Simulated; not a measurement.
# Y on Pt(100): change of the work function, part 4 of 4

How does Y on the hollow site change the work function of Pt(100) as the layer fills?

Plane-wave DFT, PBE, built-in PAW.

So far, work function, upper face (eV): step 2 (the clean slab) 5.66; step 3 (37 atoms, coverage 0.111 ML, cell 3x3) 3.33; step 4 (17 atoms, coverage 0.25 ML, cell 2x2) 2.07.

### 5. The covered slab, k-mesh 6×6×1, coverage 0.5 ML

System of this step: YPt8 (Y/Pt(100)). The cell holds 18 atoms: 16 Pt and 2 Y. Cell: a = 5.544 Å, b = 5.544 Å, c = 26.665 Å, α = 90.0°, β = 90.0°, γ = 90.0°. Vacuum lies along c.

Another coverage, to see how the dipoles act on each other as their distance changes.

input.yaml reads:

```yaml
crystal:
  lattice:
    - [5.5437171646, 0.0, 0.0]
    - [0.0, 5.5437171646, 0.0]
    - [0.0, 0.0, 26.6648872586]
  atoms:
    - { symbol: Pt, position: [0.25, 0.25, 0.3375225221] }
    - { symbol: Pt, position: [0.0, 0.0, 0.4110274269] }
    - { symbol: Pt, position: [0.25, 0.25, 0.4862221292] }
    - { symbol: Pt, position: [0.0, 0.0, 0.5602309036] }
    - { symbol: Pt, position: [0.25, 0.75, 0.3375225221] }
    - { symbol: Pt, position: [0.0, 0.5, 0.4110274269] }
    - { symbol: Pt, position: [0.25, 0.75, 0.4862221292] }
    - { symbol: Pt, position: [0.0, 0.5, 0.5602309036] }
    - { symbol: Pt, position: [0.75, 0.25, 0.3375225221] }
    - { symbol: Pt, position: [0.5, 0.0, 0.4110274269] }
    - { symbol: Pt, position: [0.75, 0.25, 0.4862221292] }
    - { symbol: Pt, position: [0.5, 0.0, 0.5602309036] }
    - { symbol: Pt, position: [0.75, 0.75, 0.3375225221] }
    - { symbol: Pt, position: [0.5, 0.5, 0.4110274269] }
    - { symbol: Pt, position: [0.75, 0.75, 0.4862221292] }
    - { symbol: Pt, position: [0.5, 0.5, 0.5602309036] }
    - { symbol: "Y", position: [0.25, 0.25, 0.6624774779] }
    - { symbol: "Y", position: [0.75, 0.75, 0.6624774779] }
kpoints:
  mp_grid: { grid: [6, 6, 1] }
hamiltonian:
  xc: pbe
scf:
  occupations: { method: fermi_dirac, width: 0.1 }
  convergence: { dr2_threshold: 1.0e-08 }
efield:
  axis: 3
  dipole_correction: true
  ramp_position: 0.97
  ramp_width: 0.06
relax:
  f_tol: 0.02
  max_steps: 60
  constraints: [{ sites: [0, 1, 4, 5, 8, 9, 12, 13] }]
output:
  dos: { projected: true, e_range: [-8, 4] }
  write_potential: true
  write_density: true
  volumetric_format: npy
  elf: true
```

The run is started by

```bash
dft run input.yaml --threads 4 --pin off --max-ram 16384MiB --backend cpu --events-out ev --progress --plain --runs-dir out
```

Numbers of over 12 decimals in the logs are rounded to 6 here.

The program printed:

```text
[...]
Crystal: 18 atoms, lattice volume = 819.487 Å³
Basis set: ecut = 420 eV, 16037 PW (Γ), exchange–correlation on 80×80×360 points (8 copies of the dense FFT grid, shifted against one another)
Bands: 186, of which v1, the nominal top of the filled ones, is band 155 counted from 1 (154 counted from 0)
Symmetry: 16 space group operations
[...]
- { symbol: Pt, position: [0.25, 0.75, 0.487917] }
    - { symbol: Pt, position: [0, 0.5, 0.566430] }
[...]
- { symbol: Pt, position: [0.75, 0.75, 0.3375225221] }
    - { symbol: Pt, position: [0.5, 0.5, 0.4110274269] }
    - { symbol: Pt, position: [0.75, 0.75, 0.485977] }
    - { symbol: Pt, position: [0.5, 0.5, 0.566430] }
    - { symbol: Y, position: [0.25, 0.25, 0.638495] }
    - { symbol: Y, position: [0.75, 0.75, 0.638495] }
[key lines of the parts left out:]
SCF converged after 7 iterations
Free energy (F): -208064.373255 eV
Fermi energy:    4.971630 eV
Dipole field:    D = 0.099558 V/Å  (p = 0.450874 e·Å, saw-weighted, corrected)
Work function:   Φ+ = 3.0124 eV   Φ− = 5.6671 eV
```

The job ended after 6.5 min (4 threads of Arm Neoverse V1, shared host; peak memory 3.7 GiB; 25 min of CPU time).

The steps of the relaxation:

| step | energy less that of the first step (eV) | largest force component (eV/Å) |
| --- | --- | --- |
| 1 | 0.0000 | 2.5524 |
| 2 | -1.6134 | 2.5316 |
| 3 | -2.7544 | 1.7955 |
| 4 | -3.2152 | 0.2165 |
| 5 | -3.2199 | 0.1842 |
| 6 | -3.2393 | 0.0207 |
| 7 | -3.2394 | 0.0010 |

Forces are held to the 16 operations that the run works with; a distortion that breaks them can't arise in this run.

The atoms that moved most (Å):

| atom | dx | dy | dz | length |
| --- | --- | --- | --- | --- |
| Y18 | 0.000 | 0.000 | -0.639 | 0.639 |
| Y17 | 0.000 | 0.000 | -0.639 | 0.639 |
| Pt4 | 0.000 | 0.000 | 0.165 | 0.165 |
| Pt8 | 0.000 | 0.000 | 0.165 | 0.165 |
| Pt16 | 0.000 | 0.000 | 0.165 | 0.165 |
| Pt12 | 0.000 | 0.000 | 0.165 | 0.165 |
| Pt7 | 0.000 | 0.000 | 0.045 | 0.045 |
| Pt11 | 0.000 | 0.000 | 0.045 | 0.045 |

Final coordinates:

```cif
data_structure
_symmetry_space_group_name_H-M 'P 1'
_symmetry_Int_Tables_number 1
_cell_length_a 5.5437
_cell_length_b 5.5437
_cell_length_c 26.6649
_cell_angle_alpha 90.000
_cell_angle_beta 90.000
_cell_angle_gamma 90.000
_cell_volume 819.49
loop_
_atom_site_label
_atom_site_type_symbol
_atom_site_fract_x
_atom_site_fract_y
_atom_site_fract_z
_atom_site_occupancy
Pt1 Pt 0.25000 0.25000 0.33752 1
Pt2 Pt 0.00000 0.00000 0.41103 1
Pt3 Pt 0.25000 0.25000 0.48598 1
Pt4 Pt 0.00000 0.00000 0.56643 1
Pt5 Pt 0.25000 0.75000 0.33752 1
Pt6 Pt 0.00000 0.50000 0.41103 1
Pt7 Pt 0.25000 0.75000 0.48792 1
Pt8 Pt 0.00000 0.50000 0.56643 1
Pt9 Pt 0.75000 0.25000 0.33752 1
Pt10 Pt 0.50000 0.00000 0.41103 1
Pt11 Pt 0.75000 0.25000 0.48792 1
Pt12 Pt 0.50000 0.00000 0.56643 1
Pt13 Pt 0.75000 0.75000 0.33752 1
Pt14 Pt 0.50000 0.50000 0.41103 1
Pt15 Pt 0.75000 0.75000 0.48598 1
Pt16 Pt 0.50000 0.50000 0.56643 1
Y17 Y 0.25000 0.25000 0.63850 1
Y18 Y 0.75000 0.75000 0.63850 1
```

Running mean over 1.96 Å of the planar mean; the ramp of the sawtooth is left out. Table of electron's electrostatic potential energy less the Fermi level by z:

| z (Å) | electron's electrostatic potential energy less the Fermi level (eV) |
| --- | --- |
| 3.5 | 5.67 |
| 4.0 | 5.67 |
| 4.5 | 5.67 |
| 5.0 | 5.66 |
| 5.5 | 5.66 |
| 6.0 | 5.62 |
| 6.5 | 5.50 |
| 7.0 | 4.96 |
| 7.5 | 2.58 |
| 8.0 | -3.03 |
| 8.5 | -8.77 |
| 9.0 | -11.3 |
| 9.5 | -11.8 |
| 10.0 | -12.0 |
| 10.5 | -12.1 |
| 11.0 | -12.0 |
| 11.5 | -11.6 |
| 12.0 | -11.4 |
| 12.5 | -11.6 |
| 13.0 | -11.8 |
| 13.5 | -11.0 |
| 14.0 | -10.2 |
| 14.5 | -10.8 |
| 15.0 | -11.8 |
| 15.5 | -11.6 |
| 16.0 | -9.44 |
| 16.5 | -6.88 |
| 17.0 | -5.92 |
| 17.5 | -5.13 |
| 18.0 | -2.79 |
| 18.5 | -0.0571 |
| 19.0 | 1.62 |
| 19.5 | 2.37 |
| 20.0 | 2.73 |
| 20.5 | 2.89 |
| 21.0 | 2.96 |
| 21.5 | 2.99 |
| 22.0 | 3.00 |
| 22.5 | 3.01 |
| 23.0 | 3.01 |
| 23.5 | 3.01 |

The relaxation took 7 steps and lowered the energy by 3.2 eV; the largest force on the free atoms ends at 0.0010 eV/Å.

The covered face has 3.01 eV, -2.64 eV against the clean one; the bare back face has moved by +0.01 eV, a measure of how thin the slab is.

### 6. Work function against coverage

This step: plane-wave DFT, PBE, built-in PAW; work function against coverage.

The runs are now put side by side.

Numbers from this step:

```yaml
work_function_of_the_clean_face: 5.655 eV
largest_change_of_the_work_function: -3.590 eV
```

The work function of the covered face by coverage:

| coverage (adsorbates/nm²) | work function of the covered face (eV) |
| --- | --- |
| 0.00 | 5.66 |
| 1.45 | 3.33 |
| 3.25 | 2.07 |
| 6.51 | 3.01 |

The dipole per adsorbate comes from the change of the cell's dipole. Coverage, by row:

| coverage (1/nm²) | coverage (ML) | work function (eV) | change (eV) | dipole per adsorbate, positive end outwards (debye) | mean height of the added atoms over the highest substrate atom (Å) |
| --- | --- | --- | --- | --- | --- |
| 1.446 | 0.1111 | 3.334 | -2.321 | 4.289 | 1.819 |
| 3.254 | 0.25 | 2.065 | -3.59 | 2.938 | 1.817 |
| 6.508 | 0.5 | 3.012 | -2.643 | 1.084 | 1.922 |

### 7. Outcome

```yaml
work_function_of_the_clean_face: 5.66 eV
work_function_at_0p11_ml: 3.33 eV
work_function_at_0p25_ml: 2.07 eV
work_function_at_0p5_ml: 3.01 eV
dipole_per_adsorbate_at_0p11_ml_positive_end_outwards: 4.29 D
```

In words: Y lowers the work function of Pt(100) at the lowest coverage, by 2.32 eV: the adsorbate layer has its positive end outwards. The dipole per adsorbate falls from 4.29 to 1.08 D as the layer fills. Neighbouring dipoles depolarise each other, and heights and bonding change with coverage too. The work function passes a minimum near 0.25 ML among the coverages run and rises again. The slab has 4 layers, at the tabulated experimental lattice constant, one starting site was run, and quantum-size effects of a slab this thin can reach one or two tenths of an eV. The main runs have no spin polarisation; a magnetic state could lie lower and would change these results.

[Logs are printed without paths, hosts, clocks, repeated set-up lines and the standing remarks that a program may print on its own settings, such as how far it seeks lower states.]

[Hosts, paths, dates, database ids (printed as entryN), source tags and the programs' standing remarks are cut or masked in the printed files.]

[Maps of the electrostatic potential energy from the program leave out the sawtooth potential of an applied field or a dipole correction, so their vacuum need not be flat; planar profiles and work functions include it.]
